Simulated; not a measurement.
# Charge state −3 of V_Ga-O_N in GaN (F-43m)

How does the lattice of GaN (F-43m) respond to V_Ga-O_N at charge −3, and which states lie at the filling edge? The model is a cell of 54 host atoms with 1 site emptied and O put on another atom's site.

Method: plane-wave PAW DFT, r2SCAN; relaxation and single points of a defect supercell at fixed charge in a uniform background.

## (1) Set-up

The cell holds 53 atoms: 26 Ga, 26 N and 1 O. Its edges and angles: a = 9.542 Å, b = 9.542 Å, c = 9.542 Å, α = 60.0°, β = 60.0°, γ = 60.0°. It derives from GaN (space group F-43m). Nearest the centre at fractional (0.375, 0.542, 0.708): O30 at 0.97 Å, Ga46 at 2.45 Å, N34 at 2.45 Å, Ga29 at 2.45 Å, Ga25 at 2.45 Å, N18 at 2.45 Å, N35 at 2.45 Å, N28 at 3.33 Å. The cell carries charge −3.

Coordinates:

```xyz
53
Lattice="0.0000 6.7473 6.7473 6.7473 0.0000 6.7473 6.7473 6.7473 0.0000" Properties=species:S:1:pos:R:3 pbc="T T T"
Ga    0.0000    0.0000    0.0000
N     1.1245    1.1245    1.1245
Ga    2.2491    2.2491    0.0000
N     3.3736    3.3736    1.1245
Ga    4.4982    4.4982    0.0000
N     5.6227    5.6227    1.1245
Ga    2.2491    0.0000    2.2491
N     3.3736    1.1245    3.3736
Ga    4.4982    2.2491    2.2491
N     5.6227    3.3736    3.3736
Ga    6.7473    4.4982    2.2491
N     7.8718    5.6227    3.3736
Ga    4.4982    0.0000    4.4982
N     5.6227    1.1245    5.6227
Ga    6.7473    2.2491    4.4982
N     7.8718    3.3736    5.6227
Ga    8.9964    4.4982    4.4982
N    10.1209    5.6227    5.6227
Ga    0.0000    2.2491    2.2491
N     1.1245    3.3736    3.3736
Ga    2.2491    4.4982    2.2491
N     3.3736    5.6227    3.3736
Ga    4.4982    6.7473    2.2491
N     5.6227    7.8718    3.3736
Ga    2.2491    2.2491    4.4982
N     3.3736    3.3736    5.6227
Ga    4.4982    4.4982    4.4982
N     5.6227    5.6227    5.6227
Ga    6.7473    6.7473    4.4982
O     7.8718    7.8718    5.6227
Ga    4.4982    2.2491    6.7473
N     5.6227    3.3736    7.8718
Ga    6.7473    4.4982    6.7473
N     7.8718    5.6227    7.8718
N    10.1209    7.8718    7.8718
Ga    0.0000    4.4982    4.4982
N     1.1245    5.6227    5.6227
Ga    2.2491    6.7473    4.4982
N     3.3736    7.8718    5.6227
Ga    4.4982    8.9964    4.4982
N     5.6227   10.1209    5.6227
Ga    2.2491    4.4982    6.7473
N     3.3736    5.6227    7.8718
Ga    4.4982    6.7473    6.7473
N     5.6227    7.8718    7.8718
Ga    6.7473    8.9964    6.7473
N     7.8718   10.1209    7.8718
Ga    4.4982    4.4982    8.9964
N     5.6227    5.6227   10.1209
Ga    6.7473    6.7473    8.9964
N     7.8718    7.8718   10.1209
Ga    8.9964    8.9964    8.9964
N    10.1209   10.1209   10.1209
```

Known beforehand: the electronic dielectric constant, 6.00, and the static one, 10.56, computed on the host (DFPT, PBEsol, on the r2SCAN cell), and a cell off the functional's own equilibrium shifts the ionic part.

The cell's shortest repeat is 9.5 Å.

The total moment is held at 1 μB.

## (2) Geometry, r2SCAN

Each atom starts 0.05 Å or so off its site in a random direction: a symmetric start keeps its symmetry, and would miss off-centre moves and Jahn–Teller distortions. Forces are taken on a 2×2×2 shifted mesh. The cell holds 3 electrons more than the neutral one, with a uniform background that keeps it neutral on the whole. The electron count is odd, so at least one spin is unpaired; this run locks the moment at 1 μB.

Contents of qm3_M1.relax/input.yaml:

```yaml
crystal:
  lattice:
    - [0.0, 6.74729083, 6.74729083]
    - [6.74729083, 0.0, 6.74729083]
    - [6.74729083, 6.74729083, 0.0]
  atoms:
    - { symbol: Ga, position: [0.0, 0.0, 0.0] }
    - { symbol: "N", position: [0.08333333, 0.08333333, 0.08333333] }
    - { symbol: Ga, position: [0.0, 0.0, 0.33333333] }
    - { symbol: "N", position: [0.08333333, 0.08333333, 0.41666667] }
    - { symbol: Ga, position: [0.0, 0.0, 0.66666667] }
    - { symbol: "N", position: [0.08333333, 0.08333333, 0.75] }
    - { symbol: Ga, position: [0.0, 0.33333333, 0.0] }
    - { symbol: "N", position: [0.08333333, 0.41666667, 0.08333333] }
    - { symbol: Ga, position: [0.0, 0.33333333, 0.33333333] }
    - { symbol: "N", position: [0.08333333, 0.41666667, 0.41666667] }
    - { symbol: Ga, position: [0.0, 0.33333333, 0.66666667] }
    - { symbol: "N", position: [0.08333333, 0.41666667, 0.75] }
    - { symbol: Ga, position: [0.0, 0.66666667, 0.0] }
    - { symbol: "N", position: [0.08333333, 0.75, 0.08333333] }
    - { symbol: Ga, position: [0.0, 0.66666667, 0.33333333] }
    - { symbol: "N", position: [0.08333333, 0.75, 0.41666667] }
    - { symbol: Ga, position: [0.0, 0.66666667, 0.66666667] }
    - { symbol: "N", position: [0.08333333, 0.75, 0.75] }
    - { symbol: Ga, position: [0.33333333, 0.0, 0.0] }
    - { symbol: "N", position: [0.41666667, 0.08333333, 0.08333333] }
    - { symbol: Ga, position: [0.33333333, 0.0, 0.33333333] }
    - { symbol: "N", position: [0.41666667, 0.08333333, 0.41666667] }
    - { symbol: Ga, position: [0.33333333, 0.0, 0.66666667] }
    - { symbol: "N", position: [0.41666667, 0.08333333, 0.75] }
    - { symbol: Ga, position: [0.33333333, 0.33333333, 0.0] }
    - { symbol: "N", position: [0.41666667, 0.41666667, 0.08333333] }
    - { symbol: Ga, position: [0.33333333, 0.33333333, 0.33333333] }
    - { symbol: "N", position: [0.41666667, 0.41666667, 0.41666667] }
    - { symbol: Ga, position: [0.33333333, 0.33333333, 0.66666667] }
    - { symbol: O, position: [0.41666667, 0.41666667, 0.75] }
    - { symbol: Ga, position: [0.33333333, 0.66666667, 0.0] }
    - { symbol: "N", position: [0.41666667, 0.75, 0.08333333] }
    - { symbol: Ga, position: [0.33333333, 0.66666667, 0.33333333] }
    - { symbol: "N", position: [0.41666667, 0.75, 0.41666667] }
    - { symbol: "N", position: [0.41666667, 0.75, 0.75] }
    - { symbol: Ga, position: [0.66666667, 0.0, 0.0] }
    - { symbol: "N", position: [0.75, 0.08333333, 0.08333333] }
    - { symbol: Ga, position: [0.66666667, 0.0, 0.33333333] }
    - { symbol: "N", position: [0.75, 0.08333333, 0.41666667] }
    - { symbol: Ga, position: [0.66666667, 0.0, 0.66666667] }
    - { symbol: "N", position: [0.75, 0.08333333, 0.75] }
    - { symbol: Ga, position: [0.66666667, 0.33333333, 0.0] }
    - { symbol: "N", position: [0.75, 0.41666667, 0.08333333] }
    - { symbol: Ga, position: [0.66666667, 0.33333333, 0.33333333] }
    - { symbol: "N", position: [0.75, 0.41666667, 0.41666667] }
    - { symbol: Ga, position: [0.66666667, 0.33333333, 0.66666667] }
    - { symbol: "N", position: [0.75, 0.41666667, 0.75] }
    - { symbol: Ga, position: [0.66666667, 0.66666667, 0.0] }
    - { symbol: "N", position: [0.75, 0.75, 0.08333333] }
    - { symbol: Ga, position: [0.66666667, 0.66666667, 0.33333333] }
    - { symbol: "N", position: [0.75, 0.75, 0.41666667] }
    - { symbol: Ga, position: [0.66666667, 0.66666667, 0.66666667] }
    - { symbol: "N", position: [0.75, 0.75, 0.75] }
  host:
    repeats: [3, 3, 3]
    atoms:
      - { symbol: Ga, position: [0.0, 0.0, 0.0] }
      - { symbol: "N", position: [0.25, 0.25, 0.25] }
total_charge: -3
basis:
  ecutwfc: 500
  xc_grid: 2
hamiltonian:
  xc: r2scan
  pseudopotentials: { kind: paw, paw: { folder: soft_1 } }
kpoints:
  mp_grid: { grid: [2, 2, 2], shift: [0.5, 0.5, 0.5] }
magnetization:
  spin_polarized: true
  initial_magnetization: 1
  spin_locking: { lock_magnetization: hard }
scf:
  occupations: { method: fixed }
  max_iter: 100
output:
  forces: true
  charged_corrections:
    epsilon: 6.0
    static_epsilon: 10.56
    defect_position: [0.375, 0.541667, 0.708333]
relax:
  f_tol: 0.02
  max_steps: 80
  random_displacement: { amplitude: 0.05, seed: 7076 }
checkpoint:
  write: "../qm3_M1.relax.run"
  compress: false
  write_wavefunctions: true
  write_every: 100000
```

Launch:

```bash
$ dft run input.yaml --threads 4 --pin off --max-ram 15073MiB --backend cpu --events-out ev --progress --plain --runs-dir out
```

Numbers of over 12 decimals in the logs are rounded to 6 here.

The log of the run:

```text
[... repeated set-up lines and file paths are left out, and long positions are rounded to six places ...]
Warning: This run holds its total moment fixed (magnetization.spin_locking.lock_magnetization: hard) and mixes its density by anderson or broyden (scf.mixing.algorithm, typed or taken by auto). [...]
Engine: dft, aarch64-unknown-linux-gnu
Pseudopotentials: kind: paw
Pseudopotential: Ga, paw, valence charge 13, recommended cutoff 500 eV (meta_gga), soft_1/Ga.paw
Pseudopotential: N, paw, valence charge 5, recommended cutoff 500 eV (meta_gga), soft_1/N.paw
Pseudopotential: O, paw, valence charge 6, recommended cutoff 500 eV (meta_gga), soft_1/O.paw
Functional definition: r2SCAN
  parameter k0 = 0.174
  parameter k1 = 0.065
  parameter a1 = 4.9479
  exchange = r2scan_x(k0 = k0, k1 = k1, a1 = a1)
  correlation = r2scan_c
Crystal: 53 atoms, lattice volume = 614.353 Å³
Basis set: ecut = 500 eV, 15593 PW (Γ), exchange–correlation on 144×144×144 points (8 copies of the dense FFT grid, shifted against one another)
Bands: 292, of which v1, the nominal top of the filled ones, is band 239 counted from 1 (238 counted from 0)
Symmetry: 1 space group operations
k-points: 4 of 8 (time reversal used)
Non-local potential: Ga, projectors of the file, l = 0: 2, l = 1: 2, l = 2: 3, l = 3: 1
Non-local potential: N, projectors of the file, l = 0: 2, l = 1: 2, l = 2: 1
Non-local potential: O, projectors of the file, l = 0: 2, l = 1: 2, l = 2: 1
PAW form: soft (Blöchl's): semilocal exchange-correlation on the pseudo side does not see the compensation charge
PAW frozen core: Ga, regenerated for the run's functional (the file was generated under x = pbe(κ = 0.804, μ = 0.219515), c = pbe(β = 0.066725))
PAW frozen core: N, regenerated for the run's functional (the file was generated under x = pbe(κ = 0.804, μ = 0.219515), c = pbe(β = 0.066725))
PAW frozen core: O, regenerated for the run's functional (the file was generated under x = pbe(κ = 0.804, μ = 0.219515), c = pbe(β = 0.066725))
PAW one-centre angular grid: Ga, 590 points (default); XC on 160 Gauss nodes
PAW one-centre angular grid: N, 302 points (default); XC on 160 Gauss nodes
PAW one-centre angular grid: O, 302 points (default); XC on 160 Gauss nodes
Initial density: superposition of atomic densities (chi_scale 0.1, normalization cell, long waves kept (reshape's long-wave potential 0.37 eV rms))
Starting moments: Σ|m| = 1 μB on 53 of 53 sites
Initial wavefunctions: pseudopotential atomic-orbital guess
Functional: x = r2scan, c = r2scan; τ floored in thin density (d = 2e-4 eV/Å³)
SCF iter   1: F=—  HF=-109125.037883 eV  |F-HF|=—  |Δ(HF+E_count)|=         —  Δρ=5.18e-2 (↑5.02e-2 ↓5.18e-2)  dr2=6.64e1  dr2_τ=1.97e0  dr2_m=2.63e-2  M=1.000 μB ∫|m|=1.035 μB  β_m=1.20  ethr=3.10e-3  ⟨swp⟩=4.2  Hψ=6230  notcnv=0  defer=394
preconditioner: auto → Resta (q_TF=auto, 2.616 Å⁻¹)  ε∞=4.6  [insulator: Δε(μ)=0.571 eV  Ē_g=17.305 eV  n_scr=168 (ndim 8)  ℏωp=32.7 eV  f_vac=0.001  ε∞_Penn≈4.6]
spin=Collinear: Resta preconditioning applied to the charge; magnetization (m = ρ↑ − ρ↓) channel mixes plain (no charge-response kernel on spin).
SCF iter   2: F=—  HF=-109115.835953 eV  |F-HF|=—  |Δ(HF+E_count)|=    9.20e0  Δρ=3.18e-2 (↑3.18e-2 ↓3.14e-2)  dr2=2.21e1  dr2_τ=1.09e-1  dr2_m=9.93e-4  M=1.000 μB ∫|m|=1.080 μB  β_m=1.20  ethr=3.10e-3  ⟨swp⟩=2.1  Hψ=4492  notcnv=0  defer=398  κ⁻¹=1.0e0(r=1)
SCF iter   3: F=—  HF=-109114.694496 eV  |F-HF|=—  |Δ(HF+E_count)|=    1.14e0  Δρ=1.67e-2 (↑1.64e-2 ↓1.67e-2)  dr2=4.00e0  dr2_τ=2.40e-2  dr2_m=1.07e-3  M=1.000 μB ∫|m|=1.096 μB  β_m=1.20  ethr=3.10e-3  ⟨swp⟩=2.9  Hψ=3533  notcnv=0  defer=402  κ⁻¹=8.0e-2(r=2)
SCF iter   4: F=—  HF=-109115.031999 eV  |F-HF|=—  |Δ(HF+E_count)|=   3.38e-1  Δρ=9.61e-3 (↑9.61e-3 ↓9.38e-3)  dr2=1.21e0  dr2_τ=1.13e-2  dr2_m=3.56e-4  M=1.000 μB ∫|m|=1.089 μB  β_m=1.20  ethr=8.38e-4  ⟨swp⟩=2.1  Hψ=2906  notcnv=0  defer=408  κ⁻¹=1.1e-2(r=3)
SCF iter   5: F=—  HF=-109115.067316 eV  |F-HF|=—  |Δ(HF+E_count)|=   3.53e-2  Δρ=2.02e-3 (↑2.02e-3 ↓1.95e-3)  dr2=7.97e-2  dr2_τ=7.23e-4  dr2_m=5.20e-4  M=1.000 μB ∫|m|=1.085 μB  β_m=1.20  ethr=2.53e-4  ⟨swp⟩=2.2  Hψ=3880  notcnv=0  defer=412  κ⁻¹=6.1e-4(r=4)
SCF iter   6: F=—  HF=-109115.078072 eV  |F-HF|=—  |Δ(HF+E_count)|=   1.08e-2  Δρ=1.31e-3 (↑1.07e-3 ↓1.31e-3)  dr2=1.87e-2  dr2_τ=1.63e-4  dr2_m=3.22e-4  M=1.000 μB ∫|m|=1.093 μB  β_m=1.20  ethr=1.67e-5  ⟨swp⟩=2.5  Hψ=3881  notcnv=0  defer=412  κ⁻¹=2.9e-4(r=5)
SCF iter   7: F=—  HF=-109115.087765 eV  |F-HF|=—  |Δ(HF+E_count)|=   9.69e-3  Δρ=8.67e-4 (↑8.67e-4 ↓8.40e-4)  dr2=9.02e-3  dr2_τ=7.01e-5  dr2_m=5.67e-6  M=1.000 μB ∫|m|=1.092 μB  β_m=1.20  ethr=3.93e-6  ⟨swp⟩=2.4  Hψ=3545  notcnv=0  defer=412  κ⁻¹=5.2e-5(r=6)
SCF iter   8: F=—  HF=-109115.095174 eV  |F-HF|=—  |Δ(HF+E_count)|=   7.41e-3  Δρ=2.43e-4 (↑2.21e-4 ↓2.43e-4)  dr2=8.02e-4  dr2_τ=6.79e-6  dr2_m=6.15e-6  M=1.000 μB ∫|m|=1.090 μB  β_m=1.20  ethr=1.89e-6  ⟨swp⟩=2.0  Hψ=4168  notcnv=0  defer=412  κ⁻¹=8.0e-6(r=7)
SCF iter   9: F=—  HF=-109115.095221 eV  |F-HF|=—  |Δ(HF+E_count)|=   4.66e-5  Δρ=1.53e-4 (↑1.53e-4 ↓1.44e-4)  dr2=3.20e-4  dr2_τ=1.20e-6  dr2_m=4.03e-7  M=1.000 μB ∫|m|=1.091 μB  β_m=1.20  ethr=1.68e-7  ⟨swp⟩=2.4  Hψ=3017  notcnv=0  defer=412  κ⁻¹=3.4e-6(r=8)
[...]
relax step   5: F+E_penalty+E_count = -109117.58684246 eV  Δ(F+E_penalty+E_count) = -2.204e-4 eV  max|allowed force component| = 2.123e-3 eV/Å  Δτ_max = 0.0025 Å  (8 SCF iters, accepted)
NSCF: frozen V_eff on 4 k-points
the band table was solved once a step of the walk had ended and its energy, with any forces and stress, was formed, with the checks that follow a solve (9251 applications of the Hamiltonian). They found nothing against the state; [...]
iter 1 solved again at ethr=1.34e-12 eV; its pass at ethr=3.10e-3 eV (dr2=6.38e-9 eV) is discarded
SCF iter   1: F=—  HF=-109117.586842 eV  |F-HF|=—  |Δ(HF+E_count)|=         —  Δρ=6.41e-7 (↑6.41e-7 ↓6.24e-7)  dr2=6.39e-9  dr2_τ=4.33e-11  dr2_m=3.96e-12  M=1.000 μB ∫|m|=1.092 μB  β_m=1.20  ethr=1.34e-12  ⟨swp⟩=2.0  Hψ=8355  notcnv=0
SCF iter   2: F=-109117.586842 eV  HF=-109117.586842 eV  |F-HF|=8.99e-9  |Δ(HF+E_count)|=   8.79e-9  Δρ=5.07e-7 (↑5.03e-7 ↓5.07e-7)  dr2=4.25e-9  dr2_τ=2.56e-11  dr2_m=2.05e-13  M=1.000 μB ∫|m|=1.092 μB  ethr=1.34e-12  ⟨swp⟩=2.0  Hψ=4276  notcnv=0
SCF 6 converged in 2 iterations: F = -109117.586842 eV  dr2 = 4.25e-9
NSCF: frozen V_eff on 4 k-points
the band table was solved once a step of the walk had ended and its energy, with any forces and stress, was formed, with the checks that follow a solve (7144 applications of the Hamiltonian). They found nothing against the state; [...]
SCF converged after 2 iterations
Stability not checked: this state was not tested for a lower state beside it, because the mixer in use, unlike msr1, does not test its closes by its own steps (another_mixer; see scf.mixing.algorithm and scf.lower_state_search)
Magnetization: 1.0000 μB (239.0000 up, 238.0000 down)
Absolute magnetization: 1.0458 μB (∫|ρ↑−ρ↓|, with the PAW one-centre terms)
Spin contamination: 0.0003 ħ² per cell (⟨S²⟩ above its minimum at these occupations)
Per-site moments (μB) at R_I (Å): [(0.00312038, 0.800999), (0.021760, 0.804844), (0.00300778, 0.801126), [... 50 left out ...]
Free energy (F): -109117.586842 eV
Harris-Foulkes:  -109117.586842 eV  (|F-HF|=8.99e-9)
Internal energy: -109117.586842 eV  (E = F + TS)
E sigma→0 (E₀):  -109117.586842 eV
Fermi energy:    12.286168 (↑ 12.748522, ↓ 10.035182) eV
--- Per-component energies (eV) ---
  E_band       = -590.125215
  E_kinetic    = 6466.171660
  E_local      = -38608.617196  (includes V_loc(G=0)·N_el)
  E_nonlocal   = -1324.842127
  E_hartree    = 24122.938590
  E_xc         = -3114.493094
  E_vxc        = -3788.813066  (∫ρ·V_xc dr)
  E_paw        = -55836.841497  (= ΣΔE_a)
  E_vpaw       = -11788.676905  (= ΣTr[D̂ρ^β])
  E_aug_tail   = 0.000765  (compensation charges beyond the density's cutoff)
  E_vtau       = 208.774294  (kinetic-family band-sum trace: ∫τ·v_τ [+ j·A + Jᵃ·Aᵃ] dr)
  E_ewald      = -40804.123619
  E_core_change = -17.780325  (= ΣΔE_core)
  E_smearing   = -0.000000  (= −TS)
  E_closure    = 0.000000  (closes the sum)
  E_deformation_potential = -52.732994  (in the stress; not in F)
  Σ components = -109117.586842   (vs F -109117.586842, Δ=0.00e0)
--- Forces (eV/Å), atoms counted from 1 ---
  atom   1  Ga     0.00036712     0.00021522     0.00153491
  atom   2  N     -0.00005108    -0.00013128    -0.00016263
  [... 9 atoms left out ...]
  atom  12  N      0.00049669    -0.00103131    -0.00068765
  [... 5 atoms left out ...]
  atom  18  N      0.00087826    -0.00097991    -0.00078357
  [... 6 atoms left out ...]
  atom  25  Ga    -0.00215253     0.00027573    -0.00186230
  [... 2 atoms left out ...]
  atom  28  N     -0.00054830    -0.00150100     0.00021230
  atom  29  Ga     0.00041273     0.00180239    -0.00042408
  atom  30  O      0.00052667     0.00149846     0.00120600
  [... 2 atoms left out ...]
  atom  33  Ga    -0.00060534    -0.00034092    -0.00087829
  atom  34  N     -0.00049010    -0.00003959     0.00060829
  atom  35  N     -0.00068725     0.00021641    -0.00080305
  [... 10 atoms left out ...]
  atom  46  Ga    -0.00163436     0.00147307    -0.00160032
  [... 7 atoms left out ...]
  max |Σ_I F_I| component: 3.96e-3 eV/Å
--- Charged-cell corrections in eV (Makov–Payne, q = -3.000 e, ε = 10.560) ---
  F (periodic)     = -109117.586842  (uncorrected; the corrections below are reported, never added to it)
  E_corr1          = +2.084814  (monopole, q²α_M/2εL)
  F Makov-Payne    = -109115.502029  (F + E_corr1; no measured alignment; for a localised charge, not one spread in a band: unchecked)
  no potential alignment in this run, which stands beside a crystal: run the host's input off dft write-host-input, and read the two finished runs by dft place-levels (neither reads a slab, a wire or a sheet, whose cell leaves a vacuum)
--- Band table (eV; the first three rows and the last of 8) ---
  k-point 0 ↑: bands = ["-10.6426", "-7.7350", "-7.2966", "-7.1506", [... 284 left out ...] "18.4621", "18.5839", "19.4168", "19.5685"]
  k-point 1 ↑: bands = ["-10.6423", "-7.5811", "-7.4124", "-7.2828", [... 284 left out ...] "18.1204", "18.6496", "18.8648", "19.1340"]
  [... further k-points left out ...]
--- Relaxed structure (5 steps of the walk, 5 accepted, 0 SCFs on fresh bases) ---
  F+E_penalty+E_count = -109117.58684246 eV   max|allowed force component| = 2.123e-3 eV/Å
  atoms:
    - { symbol: Ga, position: [0.000828, -0.001008, -0.001222] }
    - { symbol: N, position: [0.083377, 0.083218, 0.083005] }
    [... 9 atoms left out ...]
    - { symbol: N, position: [0.084038, 0.417218, 0.749432] }
    [... 5 atoms left out ...]
    - { symbol: N, position: [0.070831, 0.753821, 0.754059] }
    [... 6 atoms left out ...]
    - { symbol: Ga, position: [0.332641, 0.332861, 0.001526] }
    [... 2 atoms left out ...]
    - { symbol: N, position: [0.416348, 0.417216, 0.417127] }
    - { symbol: Ga, position: [0.332606, 0.332804, 0.665690] }
    - { symbol: O, position: [0.425492, 0.389888, 0.758600] }
    [... 2 atoms left out ...]
    - { symbol: Ga, position: [0.334670, 0.670202, 0.336134] }
    - { symbol: N, position: [0.420976, 0.753828, 0.403895] }
    - { symbol: N, position: [0.420988, 0.753788, 0.754072] }
    [... 10 atoms left out ...]
    - { symbol: Ga, position: [0.668417, 0.332863, 0.665730] }
    [... 7 atoms left out ...]
```

It took 11 min on 4 threads of Arm Neoverse V2, shared host; peak memory 6 GiB; 45 min of CPU time.

Relaxation path:

| step | energy less that of the first step (eV) | largest force component (eV/Å) |
| --- | --- | --- |
| 1 | 0.0000 | 2.4540 |
| 2 | -1.9735 | 1.0918 |
| 3 | -2.4698 | 0.2950 |
| 4 | -2.4914 | 0.0384 |
| 5 | -2.4916 | 0.0021 |

The atoms that moved most (Å, from the sites as typed, ahead of the random displacement, the mean shift of all atoms taken out):

| atom | dx | dy | dz | length |
| --- | --- | --- | --- | --- |
| O30 | -0.119 | 0.119 | -0.119 | 0.206 |
| N35 | 0.056 | 0.058 | 0.057 | 0.099 |
| N34 | -0.057 | -0.056 | 0.057 | 0.098 |
| N18 | 0.057 | -0.056 | -0.057 | 0.098 |
| Ga23 | -0.045 | 0.023 | -0.045 | 0.067 |
| Ga5 | -0.044 | 0.043 | -0.024 | 0.066 |
| Ga21 | -0.024 | 0.043 | -0.044 | 0.066 |
| Ga17 | 0.035 | 0.029 | 0.046 | 0.065 |

The largest force component ends at 0.0021 eV/Å, within the tolerance of 0.02 eV/Å. The energy fell by 2.49 eV, counted from the randomly displaced start.

Neighbours of the ideal centre at the end:

| atom | distance (Å) |
| --- | --- |
| O30 | 1.183 |
| Ga25 | 2.462 |
| Ga46 | 2.463 |
| Ga29 | 2.466 |
| N35 | 2.538 |
| N18 | 2.540 |
| N34 | 2.542 |
| Ga31 | 3.281 |
| Ga52 | 3.282 |
| Ga13 | 3.283 |
| Ga50 | 3.286 |
| Ga17 | 3.286 |
| Ga33 | 3.287 |
| N26 | 3.315 |
| N8 | 3.316 |
| N47 | 3.316 |

(Part 1 of 2 ends here.)

[Logs are printed without paths, hosts, clocks, repeated set-up lines and the standing remarks that a program may print on its own settings, such as how far it seeks lower states.]

[Hosts, paths, dates, database ids (printed as entryN), source tags and the programs' standing remarks are cut or masked in the printed files.]

[A defect's name tells the site on which it was built; relaxed atoms can leave that site.]

[For some hosts the program warned that the k-mesh of the response run may be too coarse for force constants and the static dielectric constant; such warnings are not shown here.]
